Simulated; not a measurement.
# A AgCl/BaO heterostructure: alignment and tunnelling, part 4 of 5

Wanted: offsets, T(E) and decay with thickness for AgCl/BaO. The lead is AgCl rock salt(001) and the layer set into it BaO rock salt(001), on a common net of side 3.967 Å (+0.0 % and +0.2 % against typed lattice constants near PBE's). Layer spacings come from each crystal relaxed along the normal on that net, and the joins take the mean spacing. The first steps treat the bulk crystals alone. LDA has lattice constants of its own, so the true strain differs.

LDA DFT, plane waves, PAW files (the session's first sound run).

So far. Step 9 (T(E) of the stack, stack AgCl 7 / BaO 6, barrier …): At the listed wavevectors the lead's channels close after -0.41 eV and open again at +0.09 eV (grid energies). At +0.29 eV, 0.2 eV over the upper of these grid energies, the mean transmission is 3.7e-4, and at -0.61 eV it is 0.14. In the worse lead the potential repeats within 3.2 meV, which the program lets pass. Step 11 (Band offsets): The valence offset is +0.13 eV.

**13. Relaxation**

This step: LDA DFT, plane waves, PAW files.

The stack is relaxed at a fixed cell, since the spacings at the joins were only estimated. The total length stays as laid. The atoms in the middle of the lead are held.

File input.yaml:

```yaml
crystal:
  lattice:
    - [3.967, 0.0, 0.0]
    - [0.0, 3.967, 0.0]
    - [1.9835, 1.9835, 33.8480247677]
  atoms:
    - { symbol: Cl, position: [0.0, 0.0, 0.0] }
    - { symbol: Ag, position: [0.5, 0.5, 0.0] }
    - { symbol: Cl, position: [0.4622737841, 0.4622737841, 0.0754524317] }
    - { symbol: Ag, position: [-0.0377262159, -0.0377262159, 0.0754524317] }
    - { symbol: Cl, position: [-0.0754524317, -0.0754524317, 0.1509048635] }
    - { symbol: Ag, position: [0.4245475683, 0.4245475683, 0.1509048635] }
    - { symbol: Cl, position: [0.3868213524, 0.3868213524, 0.2263572952] }
    - { symbol: Ag, position: [-0.1131786476, -0.1131786476, 0.2263572952] }
    - { symbol: Cl, position: [-0.1509048635, -0.1509048635, 0.301809727] }
    - { symbol: Ag, position: [0.3490951365, 0.3490951365, 0.301809727] }
    - { symbol: Cl, position: [0.3113689206, 0.3113689206, 0.3772621587] }
    - { symbol: Ag, position: [-0.1886310794, -0.1886310794, 0.3772621587] }
    - { symbol: Cl, position: [-0.2263572952, -0.2263572952, 0.4527145905] }
    - { symbol: Ag, position: [0.2736427048, 0.2736427048, 0.4527145905] }
    - { symbol: O, position: [0.2351198894, 0.2351198894, 0.5297602212] }
    - { symbol: Ba, position: [-0.2648801106, -0.2648801106, 0.5297602212] }
    - { symbol: O, position: [-0.3041995254, -0.3041995254, 0.6083990508] }
    - { symbol: Ba, position: [0.1958004746, 0.1958004746, 0.6083990508] }
    - { symbol: O, position: [0.1564810598, 0.1564810598, 0.6870378804] }
    - { symbol: Ba, position: [-0.3435189402, -0.3435189402, 0.6870378804] }
    - { symbol: O, position: [-0.382838355, -0.382838355, 0.7656767101] }
    - { symbol: Ba, position: [0.117161645, 0.117161645, 0.7656767101] }
    - { symbol: O, position: [0.0778422302, 0.0778422302, 0.8443155397] }
    - { symbol: Ba, position: [-0.4221577698, -0.4221577698, 0.8443155397] }
    - { symbol: O, position: [-0.4614771847, -0.4614771847, 0.9229543693] }
    - { symbol: Ba, position: [0.0385228153, 0.0385228153, 0.9229543693] }
kpoints:
  mp_grid: { grid: [6, 6, 1] }
scf:
  occupations: { method: fixed }
  max_iter: 120
hamiltonian:
  xc: lda
relax:
  f_tol: 0.03
  max_steps: 40
  constraints: [{ sites: [2, 3, 4, 5, 6, 7, 8, 9, 10, 11] }]
output:
  forces: true
```

On the command line:

```
$ dft run input.yaml --threads 8 --pin off --max-ram 20480MiB --backend cpu --events-out ev --progress --plain --runs-dir out
```

Numbers of over 12 decimals in the logs are rounded to 6 here.

Log:

```text
[...]
Crystal: 26 atoms, lattice volume = 532.669 Å³
Basis set: ecut = 420 eV, 10429 PW (Γ)
Bands: 167, of which v1, the nominal top of the filled ones, is band 139 counted from 1 (138 counted from 0)
Symmetry: 4 space group operations
k-points: 13 of 36
[...]
SCF iter   1: F=—  HF=-97544.896957 eV  |F-HF|=—  |Δ(HF+E_count)|=         —  Δρ=1.39e-2  dr2=1.09e0  ethr=1.77e-3  ⟨swp⟩=4.8  Hψ=7061  notcnv=0  defer=299
[...]
SCF iter   7: F=-97544.633790 eV  HF=-97544.633794 eV  |F-HF|=3.45e-6  |Δ(HF+E_count)|=   4.31e-6  Δρ=5.17e-5  dr2=1.54e-5  ethr=8.09e-9  ⟨swp⟩=4.9  Hψ=8509  notcnv=0
SCF 1 converged in 7 iterations: F = -97544.633790 eV  dr2 = 1.54e-5
[...]
relax step   1: F+E_penalty+E_count = -97544.63379030 eV  Δ(F+E_penalty+E_count) = +0.000e0 eV  max|allowed force component| = 2.791e0 eV/Å  Δτ_max = 0.0000 Å  (7 SCF iters, dr2 threshold 2.25e-5 eV, accepted)
[...]
SCF iter   7: F=-97545.063150 eV  HF=-97545.063153 eV  |F-HF|=3.70e-6  |Δ(HF+E_count)|=   9.89e-6  Δρ=5.10e-5  dr2=1.51e-5  ethr=3.60e-8  ⟨swp⟩=3.8  Hψ=7796  notcnv=0
SCF 2 converged in 7 iterations: F = -97545.063150 eV  dr2 = 1.51e-5
relax step   2: F+E_penalty+E_count = -97545.06314965 eV  Δ(F+E_penalty+E_count) = -4.294e-1 eV  max|allowed force component| = 1.704e0 eV/Å  Δτ_max = 0.1947 Å  (7 SCF iters, dr2 threshold 1.00e-4 eV, accepted)
SCF iter   1: F=—  HF=-97545.735109 eV  |F-HF|=—  |Δ(HF+E_count)|=         —  Δρ=1.23e-2  dr2=1.60e0  ethr=2.63e-3  ⟨swp⟩=4.3  Hψ=5480  notcnv=0  defer=300
[...]
SCF iter   7: F=-97545.337739 eV  HF=-97545.337742 eV  |F-HF|=3.41e-6  |Δ(HF+E_count)|=   2.22e-6  Δρ=5.19e-5  dr2=1.62e-5  ethr=3.60e-8  ⟨swp⟩=4.2  Hψ=7659  notcnv=0
SCF 3 converged in 7 iterations: F = -97545.337739 eV  dr2 = 1.62e-5
relax step   3: F+E_penalty+E_count = -97545.33773893 eV  Δ(F+E_penalty+E_count) = -2.746e-1 eV  max|allowed force component| = 1.147e0 eV/Å  Δτ_max = 0.1946 Å  (7 SCF iters, dr2 threshold 1.00e-4 eV, accepted)
[...]
relax step   4: F+E_penalty+E_count = -97545.51551465 eV  Δ(F+E_penalty+E_count) = -1.778e-1 eV  max|allowed force component| = 3.718e-1 eV/Å  Δτ_max = 0.1396 Å  (6 SCF iters, dr2 threshold 1.00e-4 eV, accepted)
[...]
relax step   5: F+E_penalty+E_count = -97545.55299064 eV  Δ(F+E_penalty+E_count) = -3.748e-2 eV  max|allowed force component| = 1.803e-1 eV/Å  Δτ_max = 0.0421 Å  (6 SCF iters, dr2 threshold 1.45e-5 eV, accepted)
[...]
relax step   6: F+E_penalty+E_count = -97545.57137589 eV  Δ(F+E_penalty+E_count) = -1.839e-2 eV  max|allowed force component| = 2.190e-2 eV/Å  Δτ_max = 0.0439 Å  (6 SCF iters, dr2 threshold 3.41e-6 eV, accepted)
[...]
SCF iter   4: F=-97545.571377 eV  HF=-97545.571377 eV  |F-HF|=6.98e-9  |Δ(HF+E_count)|=   2.41e-8  Δρ=1.69e-6  dr2=1.84e-8  ethr=3.60e-11  ⟨swp⟩=4.1  Hψ=8732  notcnv=0
SCF 7 converged in 4 iterations: F = -97545.571377 eV  dr2 = 1.84e-8
relax step   7: F+E_penalty+E_count = -97545.57137677 eV  Δ(F+E_penalty+E_count) = -8.798e-7 eV  max|allowed force component| = 2.189e-2 eV/Å  Δτ_max = 0.0000 Å  (4 SCF iters, accepted)
SCF converged after 4 iterations
Free energy (F): -97545.571377 eV
[...]
Internal energy: -97545.571377 eV  (E = F + TS)
E sigma→0 (E₀):  -97545.571377 eV
Fermi energy:    9.542857 eV
[...]
--- Forces (eV/Å), atoms counted from 1 ---
  atom   1  Cl     0.00005110     0.00005110    -0.00752880
  atom   2  Ag     0.00019110     0.00019110    -0.01809965
  atom   3  Cl    -0.00021851    -0.00021851    -0.34082510
  atom   4  Ag     0.00012517     0.00012517     0.56045116
  atom   5  Cl     0.00000137     0.00000137     0.00326002
  atom   6  Ag     0.00000373     0.00000373    -0.05523689
  atom   7  Cl     0.00000000     0.00000000     0.00000000
  atom   8  Ag    -0.00000000    -0.00000000     0.00000000
  atom   9  Cl    -0.00000137    -0.00000137    -0.00326002
  atom  10  Ag    -0.00000373    -0.00000373     0.05523689
  atom  11  Cl     0.00021851     0.00021851     0.34082510
  atom  12  Ag    -0.00012517    -0.00012517    -0.56045116
  atom  13  Cl    -0.00005110    -0.00005110     0.00752880
  atom  14  Ag    -0.00019110    -0.00019110     0.01809965
  atom  15  O      0.00016515     0.00016515    -0.01395229
  atom  16  Ba    -0.00002544    -0.00002544     0.00950916
  atom  17  O     -0.00000810    -0.00000810    -0.01773787
  atom  18  Ba    -0.00002090    -0.00002090     0.01159272
  atom  19  O      0.00002332     0.00002332    -0.02189424
  atom  20  Ba    -0.00000448    -0.00000448    -0.01241674
  atom  21  O     -0.00002332    -0.00002332     0.02189424
  atom  22  Ba     0.00000448     0.00000448     0.01241674
  atom  23  O      0.00000810     0.00000810     0.01773787
  atom  24  Ba     0.00002090     0.00002090    -0.01159272
  atom  25  O     -0.00016515    -0.00016515     0.01395229
  atom  26  Ba     0.00002544     0.00002544    -0.00950916
  max |Σ_I F_I| component: 9.37e-17 eV/Å
--- Relaxed structure (7 steps of the walk, 7 accepted, 0 SCFs on fresh bases) ---
  F+E_penalty+E_count = -97545.57137677 eV   max|allowed force component| = 2.189e-2 eV/Å
  atoms:
    - { symbol: Cl, position: [-0.00223945, -0.00223945, 0.00430431] }
    - { symbol: Ag, position: [0.506490, 0.506490, -0.013123] }
    - { symbol: Cl, position: [0.462274, 0.462274, 0.075452] }
    - { symbol: Ag, position: [-0.037726, -0.037726, 0.075452] }
    - { symbol: Cl, position: [-0.075452, -0.075452, 0.150905] }
    - { symbol: Ag, position: [0.424548, 0.424548, 0.150905] }
    - { symbol: Cl, position: [0.386821, 0.386821, 0.226357] }
    - { symbol: Ag, position: [-0.113179, -0.113179, 0.226357] }
    - { symbol: Cl, position: [-0.150905, -0.150905, 0.301810] }
    - { symbol: Ag, position: [0.349095, 0.349095, 0.301810] }
    - { symbol: Cl, position: [0.311369, 0.311369, 0.377262] }
    - { symbol: Ag, position: [-0.188631, -0.188631, 0.377262] }
    - { symbol: Cl, position: [-0.224118, -0.224118, 0.448410] }
    - { symbol: Ag, position: [0.267152, 0.267152, 0.465837] }
    - { symbol: O, position: [0.233504, 0.233504, 0.533029] }
    - { symbol: Ba, position: [-0.266038, -0.266038, 0.532102] }
    - { symbol: O, position: [-0.304856, -0.304856, 0.609724] }
    - { symbol: Ba, position: [0.195243, 0.195243, 0.609534] }
    - { symbol: O, position: [0.156290, 0.156290, 0.687436] }
    - { symbol: Ba, position: [-0.343728, -0.343728, 0.687464] }
    - { symbol: O, position: [-0.382648, -0.382648, 0.765278] }
    - { symbol: Ba, position: [0.117371, 0.117371, 0.765251] }
    - { symbol: O, position: [0.078499, 0.078499, 0.842991] }
    - { symbol: Ba, position: [-0.421600, -0.421600, 0.843180] }
    - { symbol: O, position: [-0.459861, -0.459861, 0.919686] }
    - { symbol: Ba, position: [0.039680, 0.039680, 0.920612] }
```

Run time: 52 s. Hardware: 8 threads of Arm Neoverse V2, shared host; peak memory 3.7 GiB.

Step by step:

| step | energy less that of the first step (eV) | largest force component (eV/Å) |
| --- | --- | --- |
| 1 | 0.0000 | 2.7910 |
| 2 | -0.4294 | 1.7038 |
| 3 | -0.7039 | 1.1473 |
| 4 | -0.8817 | 0.3718 |
| 5 | -0.9192 | 0.1803 |
| 6 | -0.9376 | 0.0219 |
| 7 | -0.9376 | 0.0219 |

The atoms that moved most (Å):

| atom | dx | dy | dz | length |
| --- | --- | --- | --- | --- |
| Ag2 | 0.000 | 0.000 | -0.444 | 0.444 |
| Ag14 | 0.000 | 0.000 | 0.444 | 0.444 |
| Cl13 | 0.000 | 0.000 | -0.146 | 0.146 |
| Cl1 | 0.000 | 0.000 | 0.146 | 0.146 |
| O25 | 0.000 | 0.000 | -0.111 | 0.111 |
| O15 | 0.000 | 0.000 | 0.111 | 0.111 |
| Ba26 | 0.000 | 0.000 | -0.079 | 0.079 |
| Ba16 | 0.000 | 0.000 | 0.079 | 0.079 |

This step gave:

| Property | Result |
| --- | --- |
| free energy | -97545.5714 eV |
| Fermi energy | 9.543 eV |

The largest force component on a free atom ends at 0.022 eV/Å.

**14. T(E) with relaxed joins, stack AgCl 7 / BaO 6, barrier thickness 15.92 Å**

This step: LDA DFT, plane waves, PAW files; ballistic transmission by layer matching, the first crystal as both leads.

T(E) again on the relaxed positions.

File input.yaml:

```yaml
crystal:
  lattice:
    - [3.967, 0.0, 0.0]
    - [0.0, 3.967, 0.0]
    - [1.9835, 1.9835, 33.8480247677]
  atoms:
    - { symbol: Cl, position: [-0.0022394468, -0.0022394468, 0.0043043103] }
    - { symbol: Ag, position: [0.5064904736, 0.5064904736, -0.0131228493] }
    - { symbol: Cl, position: [0.4622737841, 0.4622737841, 0.0754524317] }
    - { symbol: Ag, position: [-0.0377262159, -0.0377262159, 0.0754524317] }
    - { symbol: Cl, position: [-0.0754524317, -0.0754524317, 0.1509048635] }
    - { symbol: Ag, position: [0.4245475683, 0.4245475683, 0.1509048635] }
    - { symbol: Cl, position: [0.3868213524, 0.3868213524, 0.2263572952] }
    - { symbol: Ag, position: [-0.1131786476, -0.1131786476, 0.2263572952] }
    - { symbol: Cl, position: [-0.1509048635, -0.1509048635, 0.301809727] }
    - { symbol: Ag, position: [0.3490951365, 0.3490951365, 0.301809727] }
    - { symbol: Cl, position: [0.3113689206, 0.3113689206, 0.3772621587] }
    - { symbol: Ag, position: [-0.1886310794, -0.1886310794, 0.3772621587] }
    - { symbol: Cl, position: [-0.2241178485, -0.2241178485, 0.4484102801] }
    - { symbol: Ag, position: [0.2671522311, 0.2671522311, 0.4658374398] }
    - { symbol: O, position: [0.2335041849, 0.2335041849, 0.5330290246] }
    - { symbol: Ba, position: [-0.2660376089, -0.2660376089, 0.5321021991] }
    - { symbol: O, position: [-0.3048563154, -0.3048563154, 0.6097237814] }
    - { symbol: Ba, position: [0.1952428846, 0.1952428846, 0.6095342035] }
    - { symbol: O, position: [0.1562902629, 0.1562902629, 0.6874363771] }
    - { symbol: Ba, position: [-0.3437280246, -0.3437280246, 0.6874638182] }
    - { symbol: O, position: [-0.3826475581, -0.3826475581, 0.7652782134] }
    - { symbol: Ba, position: [0.1173707294, 0.1173707294, 0.7652507723] }
    - { symbol: O, position: [0.0784990202, 0.0784990202, 0.8429908091] }
    - { symbol: Ba, position: [-0.4216001798, -0.4216001798, 0.843180387] }
    - { symbol: O, position: [-0.4598614802, -0.4598614802, 0.9196855659] }
    - { symbol: Ba, position: [0.0396803136, 0.0396803136, 0.9206123914] }
kpoints:
  mp_grid: { grid: [6, 6, 1] }
scf:
  occupations: { method: fermi_dirac, width: 0.02585 }
  max_iter: 120
hamiltonian:
  xc: lda
output:
  eigenvalues: true
  dos: null
  transmission:
    leads: [[6, 8]]
    kpoints: [[0.0, 0.0], [0.0, 0.5]]
    e_range: [-1.71, 2.19]
    de: 0.05
  write_potential: true
  write_density: true
  volumetric_format: npy
checkpoint:
  write: relaxed.run
  compress: false
  write_wavefunctions: false
```

Log:

```text
[...]
Crystal: 26 atoms, lattice volume = 532.669 Å³
Basis set: ecut = 420 eV, 10429 PW (Γ)
Bands: 167, of which v1, the nominal top of the filled ones, is band 139 counted from 1 (138 counted from 0)
Symmetry: 4 space group operations
[...]
k-points: 13 of 36
[...]
SCF iter   1: F=—  HF=-97545.876350 eV  |F-HF|=—  |Δ(HF+E_count)|=         —  Δρ=1.41e-2  dr2=1.37e0  ethr=1.77e-3  ⟨swp⟩=6.8  Hψ=9110  notcnv=0  defer=94
[...]
SCF iter  10: F=-97545.571471 eV  HF=-97545.571471 eV  |F-HF|=6.68e-8  |Δ(HF+E_count)|=   5.24e-8  Δρ=4.05e-6  dr2=8.99e-8  ethr=3.60e-11  ⟨swp⟩=14.8  Hψ=11948  notcnv=0
SCF 1 converged in 10 iterations: F = -97545.571471 eV  dr2 = 8.99e-8
[...]
transmission: 15 of 100 steps passed
transmission: 26 of 100 steps passed
[...]
transmission: 100 of 100 steps passed
SCF converged after 10 iterations
Free energy (F): -97545.571471 eV
[...]
Internal energy: -97545.571064 eV  (E = F + TS)
E sigma→0 (E₀):  -97545.571267 eV
Entropy (-TS):   -0.000407 eV (-0.016 meV/atom)
Fermi energy:    9.646211 eV
[...]
--- Band table (eV; the first three rows and the last of 13) ---
  k-point 0: bands = [... 135 lower, 7.6992, 7.8695, 7.9201, 7.9351, 9.7376, 10.0494, 10.0495, 10.2678, ... 24 higher]
  k-point 1: bands = [... 135 lower, 8.0415, 8.3578, 8.5261, 8.6041, 10.3761, 10.6573, 10.6714, 10.7594, ... 24 higher]
  k-point 2: bands = [... 135 lower, 8.7955, 8.8115, 9.1883, 9.2897, 11.7609, 11.7631, 11.9412, 12.1148, ... 24 higher]
  k-point 12: bands = [... 135 lower, 7.7734, 7.9064, 8.0758, 8.1024, 10.1904, 10.1904, 10.9935, 10.9935, ... 24 higher]
--- Transmission ---
  basis      : 137 plane waves across, 50 finite elements along
  points     : 2, as listed
[...]
channels       : 1.000000e0 a spin
[...]
slowest decay  : 0.1642 /Å at (0.0000, 0.0000)
  junction   : crystal 0 to crystal 0, 8.24 to 39.53 Å
    transmission   : 3.601408e-6 a spin
[...]
```

The job ended after 21 s (8 threads; peak memory 3.7 GiB).

This step gave:

```
free energy                      : -97545.5715 eV
Fermi energy                     : 9.646 eV
potential step in the lower lead : 15.2 meV
```

One spin. Transmission, mean over the listed wavevectors against energy, zero at the Fermi level:

| energy (eV) | transmission, mean over the listed wavevectors |
| --- | --- |
| -1.71 | 0.371 |
| -1.61 | 0.00434 |
| -1.51 | 0.00187 |
| -1.41 | 9.5e-4 |
| -1.31 | 5.3e-4 |
| -1.16 | 2.6e-4 |
| -1.06 | 1.7e-4 |
| -0.96 | 1.2e-4 |
| -0.86 | 8.2e-5 |
| -0.76 | 6.0e-5 |
| -0.66 | 4.4e-5 |
| -0.56 | 3.3e-5 |
| -0.46 | 2.5e-5 |
| -0.36 | 1.9e-5 |
| -0.21 | 1.1e-5 |
| -0.11 | 7.4e-6 |
| -0.01 | 3.6e-6 |
| 0.09 | 0 |
| 0.19 | 0 |
| 0.29 | 0 |
| 0.39 | 0 |
| 0.49 | 0 |
| 0.59 | 0.00261 |
| 0.69 | 0.00148 |
| 0.84 | 7.7e-4 |
| 0.94 | 5.5e-4 |
| 1.04 | 4.3e-4 |
| 1.14 | 3.5e-4 |
| 1.24 | 3.1e-4 |
| 1.34 | 3.0e-4 |
| 1.44 | 3.2e-4 |
| 1.54 | 3.7e-4 |
| 1.64 | 4.8e-4 |
| 1.79 | 0.00281 |
| 1.89 | 0.119 |
| 1.94 | 0.310 |
| 1.99 | 0.0691 |
| 2.09 | 0.0277 |
| 2.19 | 0.0290 |

At the listed wavevectors the lead's channels close after +0.04 eV and open again at +0.54 eV (grid energies). At +0.74 eV, 0.2 eV over the upper of these grid energies, the mean transmission is 0.0012, and at -0.16 eV it is 9.3e-6. In the worse lead the potential repeats within 15 meV, which the program lets pass.

**15. Band offsets on the relaxed joins**

This step: Band offsets by the line-up of averaged potentials, LDA DFT, plane waves, PAW files.

The spacings at the joins set the interface dipole, so the alignment is repeated on the relaxed stack.

File align.yaml:

```yaml
offset:
  left: { bulk: { run: AgCl.run }, window: [5.773, 10.881], period: 2.5539 }
  right: { bulk: { run: BaO.run }, window: [22.571, 27.877], period: 2.6618 }
  interface: { run: relaxed.run, axis: 3 }
```

On the command line:

```
$ dft align-bands align.yaml -- --threads 8 --pin off
```

Log:

```text
valence offset -1.636 eV, conduction offset -0.554 eV (right less left)
[...]
line-up -2.6320 eV
  of the cell's run: the potential's macroscopic average varies by 0.1269 eV from 22.571 to 27.877 Å, more than 0.03 eV: the crystal is too thin there to have an interior, or the window reaches out of it, or the period is not the layers'
```

Run time: 0.06 s. Hardware: 8 threads.

Numbers from this step:

```yaml
valence_band_offset: -1.636 eV
conduction_band_offset: -0.5536 eV
line_up_of_the_mean_potentials: -2.632 eV
climb_of_the_potential_across_the_left_window: 0.009225 eV
climb_of_the_potential_across_the_right_window: 7.05e-4 eV
```

The valence offset is -1.64 eV. The program warns that the averaged potential varies by up to 0.13 eV inside a window, over its limit of 0.03 eV, so these middles are not quite bulk-like. By hand: the valence edge lies +2.813 eV from the mean potential in the first crystal and +3.809 eV in the second, and the means differ by -2.632 eV across the join, so the offset is (+3.809) − (+2.813) + (-2.632) = -1.636 eV.

[end of part 4 of 5]

[Logs are printed without paths, hosts, clocks, repeated set-up lines and the standing remarks that a program may print on its own settings, such as how far it seeks lower states.]

[Hosts, paths, dates, database ids (printed as entryN), source tags and the programs' standing remarks are cut or masked in the printed files.]
